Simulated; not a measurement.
# Glassy 58SiO2-42ZnO (mol %) (67 atoms): from LDA to hybrid functionals, part 2 of 3

Aim: see how levels and forces of glassy 58SiO2-42ZnO (mol %) (67 atoms) change from semilocal to hybrid functionals, and at what cost.

Kohn-Sham DFT, PBE, PAW (set soft_2), plane waves.

The cell: 15 Si, 11 Zn and 41 O. The quench rate of 500 K/ps is orders of magnitude faster than experiment. The network of bonds at the start is that of the classical potential that made the cell. Sampling is at Γ alone, for a cell whose shortest periodic width is 10 Å.

So far. Step 3 (Functional HSE06): Forces differ from the reference by 173 meV/Å r.m.s., 12 % of their size; the pressure by -4.3 GPa and the gap by +1.7 eV. It took 2.3 min and 20 cycles; the reference's time can't be set against it, since the two runs asked for unlike analyses.

### 4. Functional r2SCAN (500 eV)

The meta-GGA r2SCAN uses the kinetic energy density as well as the density and its gradient. Besides, the cutoff goes from 420 to 500 eV.

This step: Kohn-Sham DFT, r2SCAN, PAW (set soft_2), plane waves.

input.yaml reads:

```yaml
crystal:
  lattice:
    - [9.78013, 0.0, 0.0]
    - [0.0, 9.78013, 0.0]
    - [0.0, 0.0, 9.78013]
  atoms:
    [... the 67 atom lines of step 2 ...]
kpoints:
  mp_grid: { grid: [1, 1, 1] }
hamiltonian:
  xc: r2scan
scf:
  occupations: { method: fixed }
output:
  forces: true
  stress: true
  populations: true
  dos:
    method: { smearing: { sigma: 0.08 } }
    de: 0.1
    projected: { site_lists: { O: [O], Si: [Si], Zn: [Zn] } }
  eigenvalues: true
```

On the command line:

```console
$ dft run input.yaml --threads 4 --pin off --max-ram 8192MiB --backend cpu --events-out ev --progress --plain --runs-dir out
```

Numbers of over 12 decimals in the logs are rounded to 6 here.

Output:

```text
[...]
Crystal: 67 atoms, lattice volume = 935.479 Å³
Basis set: ecut = 500 eV, 23703 PW (Γ), exchange–correlation on 288×288×288 points (64 copies of the dense FFT grid, shifted against one another)
Bands: 286, of which v1, the nominal top of the filled ones, is band 219 counted from 1 (218 counted from 0)
Symmetry: 1 space group operations
[...]
k-points: 1
[...]
SCF iter   1: F=—  HF=-69529.785390 eV  |F-HF|=—  |Δ(HF+E_count)|=         —  Δρ=1.27e-2  dr2=9.62e-1  dr2_τ=4.68e0  ethr=1.77e-3  ⟨swp⟩=4.0  Hψ=1071  notcnv=0  defer=65
[...]
SCF iter  10: F=—  HF=-69531.152144 eV  |F-HF|=—  |Δ(HF+E_count)|=   5.37e-7  Δρ=4.03e-6  dr2=1.65e-7  dr2_τ=6.64e-9  ethr=3.21e-10  ⟨swp⟩=2.0  Hψ=438  notcnv=0  defer=63
SCF iter  11: F=-69531.152145 eV  HF=-69531.152145 eV  |F-HF|=2.98e-8  |Δ(HF+E_count)|=   1.65e-7  Δρ=2.71e-6  dr2=6.22e-8  dr2_τ=3.81e-9  ethr=2.28e-11  ⟨swp⟩=15.0  Hψ=1740  notcnv=0
SCF 1 converged in 11 iterations: F = -69531.152145 eV  dr2 = 6.22e-8
[...]
SCF converged after 11 iterations
Free energy (F): -69531.152145 eV
[...]
Internal energy: -69531.152145 eV  (E = F + TS)
E sigma→0 (E₀):  -69531.152145 eV
Fermi energy:    3.246465 eV
[...]
Σ components = -69531.152145   (vs F -69531.152145, Δ=0.00e0)
--- Forces (eV/Å), atoms counted from 1 ---
  atom   1  Si    -3.98414658    -2.26656992     0.31702799
  atom   2  Si     0.71930722    -0.16222721    -3.57093558
  atom   3  Si    -0.16437817    -4.29531646    -0.29225939
  atom   4  Si    -1.61858493     4.05633142     1.55856603
[...]
atom  67  O      1.21733574     1.30691111    -0.90530456
  max |Σ_I F_I| component: 6.62e-5 eV/Å
--- Stress (GPa, compression-positive) ---
        0.768695      -1.950206       1.311581
       -1.950207      -2.269765      -2.367219
        1.311583      -2.367216       0.735145
  P = ⅓ Tr σ = -0.2553 GPa (-2.553 kbar)
--- Band table (eV) ---
[...]
--- Löwdin populations: 67 sites ---
  site symbol       q [e]
     0     Si      2.2371
     1     Si      2.2445
     2     Si      2.1602
[...]
66      O      6.8738
  spilling = 0.011131 (of n_electrons = 438.000000)
```

The job ended after 24 s (4 threads of AMD EPYC 7B13 (Zen 3), shared host; peak memory 2.4 GiB; 88 s of CPU time).

Forces differ from the reference by 117 meV/Å r.m.s., 8.4 % of their size; the pressure by -4.8 GPa and the gap by +0.50 eV. It took 24 s and 11 cycles; the reference's time can't be set against it, since the two runs asked for unlike analyses.

### 5. Functional LDA

LDA has no gradient correction and tends to overbind.

This step: Kohn-Sham DFT, LDA, PAW (set soft_2), plane waves.

Changes to input.yaml since step 4:

```diff
@@ -10,3 +10,3 @@
 hamiltonian:
-  xc: r2scan
+  xc: lda
 scf:
```

Output:

```text
[...]
Crystal: 67 atoms, lattice volume = 935.479 Å³
Basis set: ecut = 420 eV, 18325 PW (Γ)
Bands: 286, of which v1, the nominal top of the filled ones, is band 219 counted from 1 (218 counted from 0)
Symmetry: 1 space group operations
[...]
k-points: 1
[...]
SCF iter   1: F=—  HF=-67647.512239 eV  |F-HF|=—  |Δ(HF+E_count)|=         —  Δρ=1.45e-2  dr2=1.77e0  ethr=1.77e-3  ⟨swp⟩=4.0  Hψ=1095  notcnv=0  defer=65
[...]
SCF iter  10: F=—  HF=-67647.012132 eV  |F-HF|=—  |Δ(HF+E_count)|=   6.21e-7  Δρ=4.96e-6  dr2=2.63e-7  ethr=2.01e-10  ⟨swp⟩=2.0  Hψ=408  notcnv=0  defer=63
SCF iter  11: F=-67647.012132 eV  HF=-67647.012132 eV  |F-HF|=5.17e-8  |Δ(HF+E_count)|=   9.15e-8  Δρ=3.39e-6  dr2=9.44e-8  ethr=2.28e-11  ⟨swp⟩=16.0  Hψ=1765  notcnv=0
SCF 1 converged in 11 iterations: F = -67647.012132 eV  dr2 = 9.44e-8
[...]
SCF converged after 11 iterations
Free energy (F): -67647.012132 eV
[...]
Internal energy: -67647.012132 eV  (E = F + TS)
E sigma→0 (E₀):  -67647.012132 eV
Fermi energy:    3.233434 eV
[...]
Σ components = -67647.012132   (vs F -67647.012132, Δ=0.00e0)
--- Forces (eV/Å), atoms counted from 1 ---
  atom   1  Si    -3.86353201    -2.11133072     0.42136695
  atom   2  Si     0.66194541    -0.16951983    -3.49561378
  atom   3  Si    -0.08496997    -4.10669709    -0.36236566
  atom   4  Si    -1.52426043     3.93591397     1.57158168
[...]
atom  67  O      1.07160940     1.41410826    -0.93976814
  max |Σ_I F_I| component: 1.59e-4 eV/Å
--- Stress (GPa, compression-positive) ---
       -2.029754      -1.786400       1.342329
       -1.786400      -5.165035      -2.323288
        1.342329      -2.323288      -2.090388
  P = ⅓ Tr σ = -3.0951 GPa (-30.951 kbar)
--- Band table (eV) ---
[...]
--- Löwdin populations: 67 sites ---
  site symbol       q [e]
     0     Si      2.3461
     1     Si      2.3556
     2     Si      2.2741
[...]
66      O      6.8150
  spilling = 0.011652 (of n_electrons = 438.000000)
```

Elapsed: 9.3 s, on 4 threads; peak memory 1.1 GiB; 33 s of CPU time.

Forces differ from the reference by 157 meV/Å r.m.s., 11 % of their size; the pressure by -7.6 GPa and the gap by -0.12 eV.

### 6. Functional PBE0

PBE0 mixes in a quarter of exact exchange at all ranges.

This step: Kohn-Sham DFT, PBE0, PAW (set soft_2), plane waves.

Changes to input.yaml since step 5:

```diff
@@ -10,3 +10,3 @@
 hamiltonian:
-  xc: lda
+  xc: pbe0
 scf:
```

Output:

```text
[...]
Crystal: 67 atoms, lattice volume = 935.479 Å³
Basis set: ecut = 420 eV, 18325 PW (Γ), exchange–correlation on 144×144×144 points (8 copies of the dense FFT grid, shifted against one another)
Bands: 286, of which v1, the nominal top of the filled ones, is band 219 counted from 1 (218 counted from 0)
Symmetry: 1 space group operations
[...]
k-points: 1
[...]
SCF iter   1: F=—  HF=-69352.943284 eV  |F-HF|=—  |Δ(HF+E_count)|=         —  Δρ=2.92e-3  dr2=8.62e-2  ethr=1.77e-3  ⟨swp⟩=11.0  Hψ=1597  notcnv=0
[...]
SCF iter   4: F=—  HF=-69352.948546 eV  |F-HF|=—  |Δ(HF+E_count)|=   1.82e-3  Δρ=4.17e-4  dr2=1.24e-3  ethr=6.94e-7  ⟨swp⟩=4.0  Hψ=774  notcnv=0
SCF iter   5: F=-69352.948690 eV  HF=-69352.948676 eV  |F-HF|=1.42e-5  |Δ(HF+E_count)|=   1.30e-4  Δρ=1.29e-4  dr2=1.09e-4  ethr=2.82e-7  ⟨swp⟩=4.0  Hψ=734  notcnv=0
SCF 1 stopped early in 5 iterations: F = -69352.948690 eV  dr2 = 1.09e-4
[...]
Frozen-core exchange: fock
SCF iter   1: F=—  HF=-69363.829388 eV  |F-HF|=—  |Δ(HF+E_count)|=         —  Δρ=1.38e-2  dr2=1.07e0  ethr=2.50e-7  ⟨swp⟩=11.0  Hψ=1951  notcnv=0
[...]
SCF iter   6: F=—  HF=-69363.720994 eV  |F-HF|=—  |Δ(HF+E_count)|=   1.15e-3  Δρ=3.38e-4  dr2=1.27e-3  ethr=2.50e-7  ⟨swp⟩=4.0  Hψ=1000  notcnv=0
SCF iter   7: F=-69363.720683 eV  HF=-69363.720692 eV  |F-HF|=9.40e-6  |Δ(HF+E_count)|=   3.02e-4  Δρ=4.91e-5  dr2=4.24e-5  ethr=2.27e-7  ⟨swp⟩=3.0  Hψ=711  notcnv=0
SCF 2 stopped early in 7 iterations: F = -69363.720683 eV  dr2 = 4.24e-5
[...]
hybrid outer 1: dexx = +2.939e-1 eV, tail = 5.24e-4 eV
Frozen-core exchange: fock
SCF iter   1: F=—  HF=-69363.714269 eV  |F-HF|=—  |Δ(HF+E_count)|=         —  Δρ=4.67e-5  dr2=1.23e-5  ethr=5.98e-7  ⟨swp⟩=6.0  Hψ=703  notcnv=0
[...]
SCF iter   5: F=—  HF=-69363.714284 eV  |F-HF|=—  |Δ(HF+E_count)|=   3.03e-8  Δρ=1.46e-6  dr2=1.57e-8  ethr=3.41e-11  ⟨swp⟩=3.0  Hψ=805  notcnv=0
SCF iter   6: F=-69363.714284 eV  HF=-69363.714284 eV  |F-HF|=5.82e-11  |Δ(HF+E_count)|=   2.69e-9  Δρ=5.49e-7  dr2=3.24e-9  ethr=3.79e-12 (applied; sched 3.13e-12)  ⟨swp⟩=3.0  Hψ=826  notcnv=0
SCF 3 converged in 6 iterations: F = -69363.714284 eV  dr2 = 3.24e-9
[...]
Free energy (F): -69363.714284 eV
Frozen-core exchange: fock
[...]
Internal energy: -69363.714284 eV  (E = F + TS)
E sigma→0 (E₀):  -69363.714284 eV
Fermi energy:    2.017389 eV
[...]
Σ components = -69363.714284   (vs F -69363.714284, Δ=-1.46e-11)
--- Forces (eV/Å), atoms counted from 1 ---
  atom   1  Si    -3.95909344    -2.31296954     0.27689226
  atom   2  Si     0.72652837    -0.13961987    -3.50544104
  atom   3  Si    -0.18132874    -4.36135279    -0.25613012
  atom   4  Si    -1.70079257     4.07436257     1.52715567
[...]
atom  67  O      1.20665006     1.28375981    -0.92260370
  max |Σ_I F_I| component: 3.91e-4 eV/Å
--- Stress (GPa, compression-positive) ---
        1.017085      -1.951859       1.324032
       -1.951858      -1.881495      -2.462005
        1.324030      -2.462008       1.110729
  P = ⅓ Tr σ = 0.0821 GPa (0.821 kbar)
--- Band table (eV) ---
[...]
--- Löwdin populations: 67 sites ---
  site symbol       q [e]
     0     Si      2.2398
     1     Si      2.2473
     2     Si      2.1648
[...]
66      O      6.8711
  spilling = 0.011233 (of n_electrons = 438.000000)
```

It took 2.1 min on 4 threads; peak memory 2.5 GiB.

Forces differ from the reference by 175 meV/Å r.m.s., 13 % of their size; the pressure by -4.5 GPa and the gap by +2.5 eV. It took 2.1 min and 18 cycles; the reference's time can't be set against it, since the two runs asked for unlike analyses.

### 7. Functional PBEsol

PBEsol restores the gradient expansion of exchange for slowly varying densities and usually gives shorter bonds in solids than PBE.

This step: Kohn-Sham DFT, PBEsol, PAW (set soft_2), plane waves.

Changes to input.yaml since step 6:

```diff
@@ -10,3 +10,3 @@
 hamiltonian:
-  xc: pbe0
+  xc: pbesol
 scf:
```

Output:

```text
[...]
Crystal: 67 atoms, lattice volume = 935.479 Å³
Basis set: ecut = 420 eV, 18325 PW (Γ), exchange–correlation on 144×144×144 points (8 copies of the dense FFT grid, shifted against one another)
Bands: 286, of which v1, the nominal top of the filled ones, is band 219 counted from 1 (218 counted from 0)
Symmetry: 1 space group operations
[...]
k-points: 1
[...]
SCF iter   1: F=—  HF=-68448.779799 eV  |F-HF|=—  |Δ(HF+E_count)|=         —  Δρ=1.22e-2  dr2=1.10e0  ethr=1.77e-3  ⟨swp⟩=4.0  Hψ=1071  notcnv=0  defer=65
[...]
SCF iter  10: F=—  HF=-68448.473775 eV  |F-HF|=—  |Δ(HF+E_count)|=   4.52e-7  Δρ=3.25e-6  dr2=1.03e-7  ethr=2.28e-11  ⟨swp⟩=16.0  Hψ=1770  notcnv=0
SCF iter  11: F=-68448.473775 eV  HF=-68448.473775 eV  |F-HF|=4.15e-9  |Δ(HF+E_count)|=   7.16e-8  Δρ=2.07e-6  dr2=3.61e-8  ethr=2.28e-11  ⟨swp⟩=5.0  Hψ=1073  notcnv=0
SCF 1 converged in 11 iterations: F = -68448.473775 eV  dr2 = 3.61e-8
[...]
SCF converged after 11 iterations
Free energy (F): -68448.473775 eV
[...]
Internal energy: -68448.473775 eV  (E = F + TS)
E sigma→0 (E₀):  -68448.473775 eV
Fermi energy:    3.517664 eV
[...]
Σ components = -68448.473775   (vs F -68448.473775, Δ=0.00e0)
--- Forces (eV/Å), atoms counted from 1 ---
  atom   1  Si    -3.95954436    -2.17898060     0.48189053
  atom   2  Si     0.71275597    -0.19099706    -3.59616068
  atom   3  Si    -0.04318149    -4.12437953    -0.39348485
  atom   4  Si    -1.55538124     4.01854560     1.55511513
[...]
atom  67  O      1.20099299     1.40702765    -0.88653420
  max |Σ_I F_I| component: 2.86e-5 eV/Å
--- Stress (GPa, compression-positive) ---
        2.325820      -1.899524       1.174527
       -1.899523      -0.932641      -2.229094
        1.174527      -2.229095       2.159583
  P = ⅓ Tr σ = 1.1843 GPa (11.843 kbar)
--- Band table (eV) ---
[...]
--- Löwdin populations: 67 sites ---
  site symbol       q [e]
     0     Si      2.3297
     1     Si      2.3378
     2     Si      2.2556
[...]
66      O      6.8251
  spilling = 0.011539 (of n_electrons = 438.000000)
```

Wall time 10 s (4 threads); peak memory 1.2 GiB; 37 s of CPU time.

Forces differ from the reference by 69 meV/Å r.m.s., 5.0 % of their size; the pressure by -3.4 GPa and the gap by -0.048 eV.

### 8. Functional B3LYP

B3LYP mixes in a fifth of exact exchange at all ranges, with LYP correlation.

This step: Kohn-Sham DFT, B3LYP, PAW (set soft_2), plane waves.

Changes to input.yaml since step 7:

```diff
@@ -10,3 +10,3 @@
 hamiltonian:
-  xc: pbesol
+  xc: b3lyp
 scf:
```

Output:

```text
[...]
Crystal: 67 atoms, lattice volume = 935.479 Å³
Basis set: ecut = 420 eV, 18325 PW (Γ), exchange–correlation on 144×144×144 points (8 copies of the dense FFT grid, shifted against one another)
Bands: 286, of which v1, the nominal top of the filled ones, is band 219 counted from 1 (218 counted from 0)
Symmetry: 1 space group operations
[...]
k-points: 1
[...]
SCF iter   1: F=—  HF=-69571.725521 eV  |F-HF|=—  |Δ(HF+E_count)|=         —  Δρ=1.32e-2  dr2=1.03e0  ethr=1.77e-3  ⟨swp⟩=11.0  Hψ=1588  notcnv=0
[...]
SCF iter   4: F=—  HF=-69571.437779 eV  |F-HF|=—  |Δ(HF+E_count)|=   4.10e-4  Δρ=8.86e-4  dr2=5.08e-3  ethr=2.33e-6  ⟨swp⟩=3.0  Hψ=739  notcnv=0
SCF iter   5: F=-69571.437287 eV  HF=-69571.437589 eV  |F-HF|=3.02e-4  |Δ(HF+E_count)|=   1.90e-4  Δρ=2.38e-4  dr2=4.53e-4  ethr=1.16e-6  ⟨swp⟩=3.0  Hψ=724  notcnv=0
SCF 1 stopped early in 5 iterations: F = -69571.437287 eV  dr2 = 4.53e-4
[...]
Frozen-core exchange: fock
SCF iter   1: F=—  HF=-69597.368605 eV  |F-HF|=—  |Δ(HF+E_count)|=         —  Δρ=1.15e-2  dr2=7.57e-1  ethr=1.03e-6  ⟨swp⟩=11.0  Hψ=1653  notcnv=0
[...]
SCF iter   6: F=—  HF=-69597.241072 eV  |F-HF|=—  |Δ(HF+E_count)|=   3.62e-4  Δρ=1.39e-4  dr2=2.09e-4  ethr=2.12e-7  ⟨swp⟩=4.0  Hψ=882  notcnv=0
SCF iter   7: F=-69597.241027 eV  HF=-69597.241031 eV  |F-HF|=3.32e-6  |Δ(HF+E_count)|=   4.19e-5  Δρ=4.38e-5  dr2=1.34e-5  ethr=3.50e-8  ⟨swp⟩=3.0  Hψ=757  notcnv=0
SCF 2 stopped early in 7 iterations: F = -69597.241027 eV  dr2 = 1.34e-5
[...]
hybrid outer 1: dexx = +1.513e-1 eV, tail = 2.19e-4 eV
Frozen-core exchange: fock
SCF iter   1: F=—  HF=-69597.237834 eV  |F-HF|=—  |Δ(HF+E_count)|=         —  Δρ=4.83e-5  dr2=1.53e-5  ethr=2.50e-7  ⟨swp⟩=6.0  Hψ=704  notcnv=0
[...]
SCF iter   5: F=—  HF=-69597.237838 eV  |F-HF|=—  |Δ(HF+E_count)|=   2.31e-7  Δρ=3.82e-6  dr2=1.28e-7  ethr=1.28e-11  ⟨swp⟩=10.0  Hψ=970  notcnv=0
SCF iter   6: F=-69597.237838 eV  HF=-69597.237838 eV  |F-HF|=7.16e-9  |Δ(HF+E_count)|=   3.01e-8  Δρ=9.78e-7  dr2=7.63e-9  ethr=1.28e-11  ⟨swp⟩=4.0  Hψ=797  notcnv=0
SCF 3 converged in 6 iterations: F = -69597.237838 eV  dr2 = 7.63e-9
[...]
Free energy (F): -69597.237837 eV
Frozen-core exchange: fock
[...]
Internal energy: -69597.237837 eV  (E = F + TS)
E sigma→0 (E₀):  -69597.237837 eV
Fermi energy:    2.393126 eV
[...]
Σ components = -69597.237837   (vs F -69597.237837, Δ=0.00e0)
--- Forces (eV/Å), atoms counted from 1 ---
  atom   1  Si    -3.89386545    -2.30640785     0.28771057
  atom   2  Si     0.66826111    -0.14376240    -3.49258673
  atom   3  Si    -0.22279971    -4.38258686    -0.19668732
  atom   4  Si    -1.67882824     3.98943468     1.52523274
[...]
atom  67  O      1.21704720     1.21546431    -0.87908416
  max |Σ_I F_I| component: 1.62e-4 eV/Å
--- Stress (GPa, compression-positive) ---
        2.965798      -2.017260       1.318047
       -2.017262       0.275298      -2.500688
        1.318049      -2.500684       3.080546
  P = ⅓ Tr σ = 2.1072 GPa (21.072 kbar)
--- Band table (eV) ---
[...]
--- Löwdin populations: 67 sites ---
  site symbol       q [e]
     0     Si      2.2302
     1     Si      2.2401
     2     Si      2.1577
[...]
66      O      6.8756
  spilling = 0.011002 (of n_electrons = 438.000000)
```

Wall time 2 min (4 threads); peak memory 2.5 GiB; 7.3 min of CPU time.

Forces differ from the reference by 178 meV/Å r.m.s., 13 % of their size; the pressure by -2.4 GPa and the gap by +2.0 eV. It took 2 min and 18 cycles; the reference's time can't be set against it, since the two runs asked for unlike analyses.

### 9. Cost against change

Differences are against the plane-wave reference (Kohn-Sham DFT, PBE, PAW (set soft_2), plane waves), whose r.m.s. force component is 1.39 eV/Å. Times are for 4 threads of AMD EPYC 7B13 (Zen 3), shared host. The reference's time includes grids, which some other runs skip.

```tsv
run	Δ force, r.m.s. (meV/Å)	share of r.m.s. force (%)	Δ pressure (GPa)	Δ gap (eV)	cycles	time	host memory (GiB)
reference	-	-	-	-	10	11 s	1.2
functional HSE06	173	12.5	-4.34	1.73	20	2.3 min	2.5
functional r2SCAN (500 eV)	117	8.44	-4.81	0.499	11	24 s	2.4
functional LDA	157	11.3	-7.65	-0.117	11	9.3 s	1.1
functional PBE0	175	12.6	-4.47	2.49	18	2.1 min	2.5
functional PBEsol	69.1	4.96	-3.37	-0.048	11	10 s	1.2
functional B3LYP	178	12.8	-2.44	1.99	18	2 min	2.5
```

[end of part 2 of 3]

[Logs are printed without paths, hosts, clocks, repeated set-up lines and the standing remarks that a program may print on its own settings, such as how far it seeks lower states.]

[Hosts, paths, dates, database ids (printed as entryN), source tags and the programs' standing remarks are cut or masked in the printed files.]
